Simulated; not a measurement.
# Simulated STM of Ni monolayer on Fe(100), started ferromagnetic, part 2 of 5

Wanted: filled- and empty-state images of Ni monolayer on Fe(100), started ferromagnetic.

Plane-wave DFT, PBE, built-in PAW (the session's first sound run).

So far, work function, upper face (eV): step 2 (relaxation) 4.44.

## 3. Images and spectra

This step: plane-wave DFT, PBE, built-in PAW; Tersoff-Hamann images.

In the Tersoff-Hamann model the current follows the density of the states between the Fermi level and the bias, at the tip's place. That density is a faint tail, so the mesh is dense, empty bands are added and converged tightly, and narrow windows give the spectrum.

Input file input.yaml:

```yaml
crystal:
  lattice:
    - [4.058792924, 0.0, 0.0]
    - [0.0, 4.058792924, 0.0]
    - [0.0, 0.0, 24.1228181818]
  atoms:
    - { symbol: Fe, position: [0.0, 0.5, 0.3523634733], spin: 2.5 }
    - { symbol: Fe, position: [0.5, 0.0, 0.3523634733], spin: 2.5 }
    - { symbol: Fe, position: [0.0, 0.0, 0.4118507185], spin: 2.5 }
    - { symbol: Fe, position: [0.5, 0.5, 0.4118507185], spin: 2.5 }
    - { symbol: Fe, position: [0.0, 0.5, 0.4716010173], spin: 2.5 }
    - { symbol: Fe, position: [0.5, 0.0, 0.4716010173], spin: 2.5 }
    - { symbol: Fe, position: [0.0, 0.0, 0.5295574355], spin: 2.5 }
    - { symbol: Fe, position: [0.5, 0.5, 0.5295574355], spin: 2.5 }
    - { symbol: Fe, position: [0.0, 0.5, 0.5898430171], spin: 2.5 }
    - { symbol: Fe, position: [0.5, 0.0, 0.5898430171], spin: 2.5 }
    - { symbol: Ni, position: [0.0, 0.0, 0.643182661], spin: 3.0 }
    - { symbol: Ni, position: [0.5, 0.5, 0.643182661], spin: 3.0 }
magnetization:
  spin_polarized: true
kpoints:
  mp_grid: { grid: [16, 16, 1] }
hamiltonian:
  xc: pbe
scf:
  occupations: { method: fermi_dirac, width: 0.05 }
  convergence: { dr2_threshold: 1.0e-09 }
  n_extra_bands: 25
efield:
  axis: 3
  dipole_correction: true
  ramp_position: 0.97
  ramp_width: 0.06
output:
  band_densities:
    - { e_range: [-0.1, 0] }
    - { e_range: [-0.5, 0] }
    - { e_range: [-1.0, 0] }
    - { e_range: [0, 0.1] }
    - { e_range: [0, 0.5] }
    - { e_range: [0, 1.0] }
    - { e_range: [-2.0, -1.8] }
    - { e_range: [-1.8, -1.6] }
    - { e_range: [-1.6, -1.4] }
    - { e_range: [-1.4, -1.2] }
    - { e_range: [-1.2, -1.0] }
    - { e_range: [-1.0, -0.8] }
    - { e_range: [-0.8, -0.6] }
    - { e_range: [-0.6, -0.4] }
    - { e_range: [-0.4, -0.2] }
    - { e_range: [-0.2, 0.0] }
    - { e_range: [0.0, 0.2] }
    - { e_range: [0.2, 0.4] }
    - { e_range: [0.4, 0.6] }
    - { e_range: [0.6, 0.8] }
    - { e_range: [0.8, 1.0] }
    - { e_range: [1.0, 1.2] }
    - { e_range: [1.2, 1.4] }
    - { e_range: [1.4, 1.6] }
    - { e_range: [1.6, 1.8] }
    - { e_range: [1.8, 2.0] }
  band_residual_tolerance: 0.0001
  dos: { projected: true, e_range: [-5, 4] }
  write_potential: true
  write_density: true
  volumetric_format: npy
```

Started as:

```console
$ dft run input.yaml --threads 4 --pin off --max-ram 12288MiB --backend cpu --events-out ev --progress --plain --runs-dir out
```

Numbers of over 12 decimals in the logs are rounded to 6 here.

What it wrote:

```text
Warning: the band count 123 (scf.n_extra_bands) hosts the net moment |M| = 31.0000 μB (N_el = 196) but caps the reachable moment at 2·n_bands − N_el = 50.0000 μB, below the 137 bands that the automatic rule leaves for it — a moment growing past the seed, or the majority channel's smearing tail, pins there with fewer empty majority states than that count leaves; raise or omit scf.n_extra_bands unless the cap is intended
[...]
Crystal: 12 atoms, lattice volume = 397.394 Å³
Basis set: ecut = 420 eV, 7809 PW (Γ)
Bands: 123, of which v1, the nominal top of the filled ones, is band 98 counted from 1 (97 counted from 0)
Symmetry: 16 space group operations
k-points: 45 of 256
[...]
Starting moments: Σ|m| = 31 μB on 12 of 12 sites
[...]
SCF iter   1: F=—  HF=-56476.479012 eV  |F-HF|=—  |Δ(HF+E_count)|=         —  Δρ=5.34e-2 (↑3.15e-2 ↓5.34e-2)  dr2=3.23e1  dr2_m=5.26e0  M=28.359 μB ∫|m|=28.714 μB  β_m=1.00  ethr=3.10e-3  p=-0.000 e·Å  D=-2.49e-7 V/Å  ΔV_dip=0.00 eV  dr2_dipole=1.54e-2  V_vac-E_F(+/−)=7.27/7.27 eV  ⟨swp⟩=8.5  Hψ=54695  notcnv=0  defer=21
[...]
SCF iter  18: F=-56479.540492 eV  HF=-56479.540492 eV  |F-HF|=9.82e-10  |Δ(HF+E_count)|=  9.46e-11  Δρ=2.88e-7 (↑1.14e-7 ↓2.88e-7)  dr2=6.84e-10  dr2_m=6.49e-11  M=28.004 μB ∫|m|=29.340 μB  ethr=1.00e-12  p=-0.050 e·Å  D=-2.26e-2 V/Å  ΔV_dip=0.54 eV  dr2_dipole=1.45e-10  V_vac-E_F(+/−)=4.42/3.88 eV  ⟨swp⟩=12.0  Hψ=43869  notcnv=0
SCF 1 converged in 18 iterations: F = -56479.540492 eV  dr2 = 6.84e-10
[...]
solved again in the potential of the output density, not every published eigenvalue holds within its bar: in spin ↑, 820 eigenvalues moved, the lowest at band 0; the one that moved furthest (k=0, band 1), published at -99.890 eV, moved by 0.00019 eV, against a bar of 0.00012 eV; in spin ↓, 769 eigenvalues moved, the lowest at band 0; the one that moved furthest (k=0, band 1), published at -98.773 eV, moved by 0.00018 [...]
[...]
NSCF: frozen V_eff on 45 k-points
efield: sawtooth ramp at fractional position 0.9700 (kept from the solve that this one continues, or follows in the run), width 0.0600; the density the first Hamiltonian is built on has a dipole p = -0.050 e·Å; the dipole correction subtracts the counter field D = -2.26e-2 V/Å, which shifts the + side's vacuum level by +0.54 eV against the − side's; the planar-averaged density in the ramp window peaks in size at 4.1e-6 e/Å³
SCF converged after 18 iterations
Magnetization: 28.0044 μB (112.0022 up, 83.9978 down)
Absolute magnetization: 29.3415 μB (∫|ρ↑−ρ↓|, with the PAW one-centre terms)
[...]
Per-site moments (μB) at R_I (Å): [(2.988158, 1.025266), (2.988158, 1.025266), (2.471483, 1.025266), (2.471483, 1.025266), (2.475153, 1.016547), (2.475153, 1.016547), (2.453903, 1.016547), (2.453903, 1.016547), (2.715618, 0.991207), (2.715618, 0.991207), (0.900161, 0.991207), (0.900161, 0.991207)]
Free energy (F): -56479.540492 eV
[...]
Internal energy: -56479.439173 eV  (E = F + TS)
E sigma→0 (E₀):  -56479.489832 eV
Entropy (-TS):   -0.101319 eV (-8.443 meV/atom)
Fermi energy:    3.720733 eV
Dipole field:    D = -0.022583 V/Å  (p = -0.049597 e·Å, saw-weighted, corrected)
Work function:   Φ+ = 4.4244 eV   Φ− = 3.8796 eV
[...]
--- Band table (eV; the first three rows and the last of 90) ---
  k-point 0 ↑: bands = [... 94 lower, 2.5060, 2.5276, 2.5276, 2.6123, 2.6307, 2.6862, 2.7018, 2.7292, ... 21 higher]
  k-point 1 ↑: bands = [... 94 lower, 2.4277, 2.4707, 2.5337, 2.6218, 2.6804, 2.6915, 2.7020, 2.7121, ... 21 higher]
  k-point 2 ↑: bands = [... 94 lower, 2.3652, 2.4107, 2.5509, 2.5968, 2.6517, 2.6650, 2.6801, 2.7168, ... 21 higher]
  k-point 44 ↓: bands = [... 94 lower, 4.5729, 4.5729, 4.8480, 4.8480, 5.1238, 5.1238, 5.1355, 5.1355, ... 21 higher]
--- Band densities, each state counted as filled ---
  window                                       electrons  max residual (eV)  cut levels
  e_range: [-0.1, 0]                 0.539062 + 0.746094             4.6e-6           0
  e_range: [-0.5, 0]                 3.390625 + 3.984375             5.6e-6           0
  e_range: [-1, 0]                   9.574219 + 9.121094             6.2e-6           0
  e_range: [0, 0.1]                  0.179688 + 0.863281             3.7e-6           0
  e_range: [0, 0.5]                  0.992188 + 4.820312             5.4e-6           0
  e_range: [0, 1]                   2.000000 + 10.218750             5.4e-6           0
  e_range: [-2, -1.8]                1.812500 + 1.609375             2.6e-6           0
  e_range: [-1.8, -1.6]              3.390625 + 1.949219             2.6e-6           0
  e_range: [-1.6, -1.4]              4.296875 + 3.144531             2.6e-6           0
  e_range: [-1.4, -1.2]              5.250000 + 3.125000             2.6e-6           0
  e_range: [-1.2, -1]                3.828125 + 3.210938             2.7e-6           0
  e_range: [-1, -0.8]                3.703125 + 2.042969             2.6e-6           0
  e_range: [-0.8, -0.6]              1.667969 + 2.078125             2.6e-6           0
  e_range: [-0.6, -0.4]              1.558594 + 1.996094             5.5e-6           0
  e_range: [-0.4, -0.2]              1.628906 + 1.562500             5.6e-6           0
  e_range: [-0.2, 0]                 1.015625 + 1.441406             5.1e-6           0
  e_range: [0, 0.2]                  0.265625 + 2.371094             4.1e-6           0
  e_range: [0.2, 0.4]                0.648438 + 1.824219             5.4e-6           0
  e_range: [0.4, 0.6]                0.164062 + 1.347656             4.8e-6           0
  e_range: [0.6, 0.8]                0.406250 + 2.089844             4.7e-6           0
  e_range: [0.8, 1]                  0.515625 + 2.585938             4.0e-6           0
  e_range: [1, 1.2]                  0.339844 + 1.816406             6.4e-6           0
  e_range: [1.2, 1.4]                0.406250 + 2.660156             4.1e-6           0
  e_range: [1.4, 1.6]                0.468750 + 3.226562             7.5e-6           0
  e_range: [1.6, 1.8]                0.375000 + 2.527344             6.7e-6           0
  e_range: [1.8, 2]                  0.281250 + 3.843750             6.1e-6           0
```

Run time: 11 min. Hardware: 4 threads of Arm Neoverse V1, shared host; peak memory 4.5 GiB; 42 min of CPU time.

Numbers from this step:

```
energy at zero smearing        : -56479.4898 eV
total moment                   : 28.00 μB
work function, upper face      : 4.424 eV
work function, lower face      : 3.880 eV
dipole along the normal        : -0.04960 e·Å
decay constant at -0.1 V       : 1.089 Å⁻¹
decay constant at -0.5 V       : 1.079 Å⁻¹
decay constant at -1 V         : 1.096 Å⁻¹
decay constant at +0.1 V       : 1.098 Å⁻¹
decay constant at +0.5 V       : 1.154 Å⁻¹
decay constant at +1 V         : 1.154 Å⁻¹
step between the vacuum levels : 0.5448 eV
```

Tip height over the top atom over a1 and a2. Constant current at the density 3.002e-05 e/Å^3, sample bias +0.5 V.

Ten even steps from '0' (3.967 Å) to '9' (4.031 Å), each cell a mean:
```
999987654321100000112345678999
999877654322110001122345677899
888776654432211111223445667788
777666554433332223333445566677
666555554444444444444445555566
444444445555555555555554444444
333334445556667776665554443333
222233445567778887776554433222
011122345677889998877654322111
000112345678899999887654321100
000012345678999999987654321000
000112345678999999987654321100
001122345677899999877654322110
111223445667788888776654432211
223333445566677777666554433332
444444445555566666555554444444
555555554444444444444445555555
776665554443333333334445556667
887776554433222222233445567778
998877654322111011122345677889
999887654321100000112345678899
999987654321000000012345678999
```
Columns: a1 from 0 to 0.967; rows upwards: a2 from 0 to 0.967.

Tip height over the top atom over a1 and a2. Constant current at the density 1.237e-03 e/Å^3, sample bias +1 V.

Ten even steps from '_' (2.37 Å) to '@' (2.60 Å), each cell a mean:
```
@@@@@@@@%%##****++--::::..__________..::::--++****##%%@@@@@@
@@@@@@%%%%##**++====--::....______....::--====++**##%%%%@@@@
%%%%%%%%####**++====----::::......::::----====++**####%%%%%%
########****++++++====------------------====++++++****######
********++++++++++==========================++++++++++******
++++++====++++++++++++++++++******++++++++++++++++++====++++
--------======++++++******##########******++++++======------
::::::::----====++****####%%%%%%%%%%####****++====----::::::
........::--====++**##%%%%%%@@@@@@%%%%%%##**++====--::......
______..::----++++**##%%@@@@@@@@@@@@@@%%##**++++----::..____
______....::--++****##%%@@@@@@@@@@@@@@%%##****++--::....____
______..::::--++****##%%@@@@@@@@@@@@@@%%##****++--::::..____
____....::--====++**##%%%%@@@@@@@@@@%%%%##**++====--::....__
....::::----====++**####%%%%%%%%%%%%%%####**++====----::::..
----------====++++++****##############****++++++====--------
==============++++++++++**************++++++++++============
****++++++++++++++++++====++++++++++====++++++++++++++++++**
######******++++++======--------------======++++++******####
%%%%%%####****++====----::::::::::::::----====++****####%%%%
@@@@%%%%%%##**++====--::..............::--====++**##%%%%%%@@
@@@@@@@@%%##**++++----::..__________..::----++++**##%%@@@@@@
@@@@@@@@%%##****++--::....__________....::--++****##%%@@@@@@
```
Columns: a1 from 0 to 0.967; rows upwards: a2 from 0 to 0.967.

Tip height over the top atom over a1 and a2. Constant current at the density 4.228e-05 e/Å^3, sample bias +1 V.

Ten even steps from '_' (3.969 Å) to '@' (4.028 Å), each cell a mean:
```
@@@@@@@@%%##**++==--::....__________....::--==++**##%%@@@@@@
@@@@@@%%%%##**++==----::....______....::----==++**##%%%%@@@@
%%%%%%%%####**++====--::::..........::::--====++**####%%%%%%
########****++++======------------------======++++****######
******++++++++++++==========================++++++++++++****
============++++++++++++++++++++++++++++++++++++++==========
----------====++++++********######********++++++====--------
::::::::----====++****####%%%%%%%%%%####****++====----::::::
__......::----==++**##%%%%%%@@@@@@%%%%%%##**++==----::......
______....::--==++**##%%@@@@@@@@@@@@@@%%##**++==--::....____
______....::--==++**##%%@@@@@@@@@@@@@@%%##**++==--::....____
______....::--==++**##%%@@@@@@@@@@@@@@%%##**++==--::....____
____....::----==++**##%%%%@@@@@@@@@@%%%%##**++==----::....__
......::::--====++**####%%%%%%%%%%%%%%####**++====--::::....
----------======++++****##############****++++======--------
==============++++++++++++**********++++++++++++============
++++++++++++++++++++======================++++++++++++++++++
####********++++++====------------------====++++++********##
%%%%%%####****++====----::::::::::::::----====++****####%%%%
@@@@%%%%%%##**++==----::......__......::----==++**##%%%%%%@@
@@@@@@@@%%##**++==--::....__________....::--==++**##%%@@@@@@
@@@@@@@@%%##**++==--::....__________....::--==++**##%%@@@@@@
```
Columns: a1 from 0 to 0.967; rows upwards: a2 from 0 to 0.967.

Tip height over the top atom over a1 and a2. Constant current at the density 9.119e-04 e/Å^3, sample bias -1 V, tip polarisation 0.4 along the up spin.

Ten even steps from '0' (2.42 Å) to '9' (2.56 Å), each cell a mean:
```
999987665432100000123456678999
999887665432110001123456678899
888877655433221112233455677888
777766655444333333344455666777
666665555554444444445555556666
555555555555566666555555555555
333344455666777777766655444333
222233455677788888777655433222
111123455678889998887655432111
000123456678999999987665432100
000112356778999999987765321100
000123456678999999987665432100
001123456678899999887665432110
112233455677888888877655433221
333344455666777777766655444333
444445555556666666665555554444
666555555555555555555555555566
777766655444333333344455666777
888777655433222222233455677788
998887655432111111123455678889
999987665432100000123456678999
999987765321100000112356778999
```
Columns: a1 from 0 to 0.967; rows upwards: a2 from 0 to 0.967.

Density over a1 and a2. Constant height 4 Å over the top atom, sample bias +1 V.

Ten even steps from '0' (3.95 × 1e-5 e/Å³) to '9' (4.52 × 1e-5 e/Å³), each cell a mean:
```
999887654321100000112345678899
998877654322110001122345677889
888776654332211111223345667788
776666554433322222333445566667
555555554444444444444445555555
444444444555555555555544444444
333333445556666666665554433333
112223345567778887776554332221
001122345677889998877654322110
000112345678899999887654321100
000012345678999999987654321000
000112345678899999887654321100
001122345677889998877654322110
111223345667788888776654332211
222333445566667776666554433322
444444445555555555555554444444
555555544444444444444444555555
666665554433333333333445556666
887776554332221112223345567778
998877654322110001122345677889
999887654321100000112345678899
999987654321000000012345678999
```
Columns: a1 from 0 to 0.967; rows upwards: a2 from 0 to 0.967.

Local density of states 4 A over the top atom against energy, zero at the Fermi level; values in e/(Å³ eV):

```tsv
energy (eV)	mean over the cell	over the first top atom	over the second top atom	over Ni (atom 11)	over Fe (atom 9)
-1.90	3.6e-6	2.7e-6	2.7e-6	2.7e-6	4.4e-6
-1.70	2.0e-5	2.0e-5	2.0e-5	2.0e-5	1.9e-5
-1.50	1.3e-5	1.4e-5	1.4e-5	1.4e-5	1.2e-5
-1.30	1.6e-5	1.7e-5	1.7e-5	1.7e-5	1.6e-5
-1.10	1.9e-5	2.0e-5	2.0e-5	2.0e-5	1.8e-5
-0.90	8.5e-6	8.3e-6	8.3e-6	8.3e-6	8.6e-6
-0.70	4.7e-6	4.6e-6	4.6e-6	4.6e-6	4.7e-6
-0.50	2.0e-5	1.9e-5	1.9e-5	1.9e-5	2.0e-5
-0.30	8.2e-5	8.4e-5	8.4e-5	8.4e-5	8.0e-5
-0.10	8.7e-5	9.0e-5	9.0e-5	9.0e-5	8.5e-5
-0.05	8.9e-5	9.2e-5	9.2e-5	9.2e-5	8.6e-5
0.05	1.1e-4	1.1e-4	1.1e-4	1.1e-4	1.0e-4
0.10	9.2e-5	9.9e-5	9.9e-5	9.9e-5	8.6e-5
0.30	5.3e-5	5.7e-5	5.7e-5	5.7e-5	4.8e-5
0.50	1.3e-5	1.3e-5	1.3e-5	1.3e-5	1.2e-5
0.70	3.7e-5	3.9e-5	3.9e-5	3.9e-5	3.5e-5
0.90	1.7e-5	1.8e-5	1.8e-5	1.8e-5	1.5e-5
1.10	3.4e-5	3.6e-5	3.6e-5	3.6e-5	3.2e-5
1.30	9.2e-5	9.2e-5	9.2e-5	9.2e-5	9.1e-5
1.50	1.3e-4	1.4e-4	1.4e-4	1.4e-4	1.3e-4
1.70	1.5e-4	1.5e-4	1.5e-4	1.5e-4	1.4e-4
1.90	1.4e-4	1.4e-4	1.4e-4	1.4e-4	1.3e-4
```

The spin polarisation of the vacuum states at 4 A by energy, zero at the Fermi level:

```tsv
energy (eV)	mean over the cell	over the first top atom	over the second top atom	over Ni (atom 11)	over Fe (atom 9)
-1.90	-0.00304	-0.119	-0.119	-0.119	0.0461
-1.70	0.840	0.857	0.857	0.857	0.822
-1.50	0.334	0.419	0.419	0.419	0.241
-1.30	-0.153	-0.00220	-0.00220	-0.00220	-0.303
-1.10	0.515	0.574	0.574	0.574	0.463
-0.90	0.854	0.894	0.894	0.894	0.834
-0.70	0.134	0.213	0.213	0.213	0.0759
-0.50	0.0974	0.139	0.139	0.139	0.0626
-0.30	-0.155	-0.145	-0.145	-0.145	-0.167
-0.10	-0.616	-0.615	-0.615	-0.615	-0.618
-0.05	-0.457	-0.461	-0.461	-0.461	-0.455
0.05	-0.505	-0.513	-0.513	-0.513	-0.499
0.10	-0.715	-0.725	-0.725	-0.725	-0.705
0.30	0.0869	0.0459	0.0459	0.0459	0.131
0.50	-0.603	-0.625	-0.625	-0.625	-0.585
0.70	0.558	0.547	0.547	0.547	0.574
0.90	-0.0975	-0.199	-0.199	-0.199	0.0366
1.10	0.790	0.787	0.787	0.787	0.792
1.30	0.917	0.912	0.912	0.912	0.921
1.50	0.710	0.705	0.705	0.705	0.715
1.70	0.277	0.282	0.282	0.282	0.272
1.90	0.0813	0.0759	0.0759	0.0759	0.0860
```

States from 0 to 0.5 eV. The planar mean of the window's density by height over the top atom:

```tsv
height over the top atom (Å)	planar mean of the window's density (e/Å³)
1.50	0.00672
1.75	0.00419
2.00	0.00252
2.25	0.00149
2.50	8.7e-4
2.75	5.0e-4
3.00	2.9e-4
3.25	1.7e-4
3.50	9.4e-5
3.75	5.3e-5
4.00	3.0e-5
4.25	1.7e-5
4.50	9.4e-6
4.75	5.2e-6
5.00	2.9e-6
5.25	1.6e-6
5.50	8.8e-7
5.75	4.8e-7
6.00	2.7e-7
6.25	1.5e-7
6.50	8.0e-8
6.75	4.4e-8
7.00	2.4e-8
```

Projected DOS per atom over height of the atomic layer and energy from the Fermi level. Layers: Fe2 Fe2 Fe2 Fe2 Fe2 Ni2 from below.

Ten even steps from '0' (0.12 states/eV) to '9' (4.57 states/eV), each cell a mean:
```
000000
000000
000000
011100
144310
233320
322220
211131
300011
311112
123312
244423
378739
453569
322127
523225
523333
323232
321241
221131
111110
000110
```
Columns: height of the atomic layer (Å) from 8.5 to 15.5 (not evenly spaced); rows upwards: energy from the Fermi level (eV) from -4.97 to 3.85.

Site moment by atom:

```tsv
atom	site moment (μB)
Fe1	2.99
Fe2	2.99
Fe3	2.47
Fe4	2.47
Fe5	2.48
Fe6	2.48
Fe7	2.45
Fe8	2.45
Fe9	2.72
Fe10	2.72
Ni11	0.90
Ni12	0.90
```

(Continued in part 3 of 5.)

[Logs are printed without paths, hosts, clocks, repeated set-up lines and the standing remarks that a program may print on its own settings, such as how far it seeks lower states.]

[Hosts, paths, dates, database ids (printed as entryN), source tags and the programs' standing remarks are cut or masked in the printed files.]
